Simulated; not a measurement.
Entries from a set of simulations; values are calculated unless marked as measured.

```
Slab bands of 2 layers of Li on Ag(111)
1.0
     2.89207    0.00000    0.00000
     1.44603    2.50460    0.00000
     0.00000    0.00000   39.25226
Ag Li
8 2
Direct
  0.00000 0.00000 0.22667
  0.33333 0.33333 0.28821
  0.66667 0.66667 0.34960
  0.00000 0.00000 0.40976
  0.33333 0.33333 0.46992
  0.66667 0.66667 0.53008
  0.00000 0.00000 0.59176
  0.33333 0.33333 0.65424
  0.66667 0.66667 0.71042
  0.00000 0.00000 0.77298
# method: plane-wave DFT, PBE, built-in PAW (and 2 further levels or steps)
# program: unnamed code
# settings of one run: cutoff 420 eV, 18×18×1 k-mesh, Fermi-Dirac occupations, smearing width 0.05 eV, surface 2 layers of Li on Ag(111), PAW set soft 2
# cost: 5 runs, 32 min in all on 4 threads of Arm Neoverse V1, shared host (the runs of this entry)
# notes: The program’s warnings: xc potential rough in thin density. The in-plane lattice is held at a typed value, so part of the relaxation answers the strain against the functional’s own lattice constant. Image-potential states are missing at this level, since the potential falls off too fast in the vacuum.
# work function, upper face: 3.55 eV
# work function, lower face: 4.45 eV
# largest split over 2k that stays linear in k: 0.0433 eV Å
# level with weight on the outer layers nearest the Fermi level at the zone centre: -0.111 eV
# level with weight on the outer layers nearest the Fermi level at M: -0.272 eV
```

[Logs are printed without paths, hosts, clocks, repeated set-up lines and the standing remarks that a program may print on its own settings, such as how far it seeks lower states.]

[Hosts, paths, dates, database ids (printed as entryN), source tags and the programs' standing remarks are cut or masked in the printed files.]

[Maps of the electrostatic potential energy from the program leave out the sawtooth potential of an applied field or a dipole correction, so their vacuum need not be flat; planar profiles and work functions include it.]
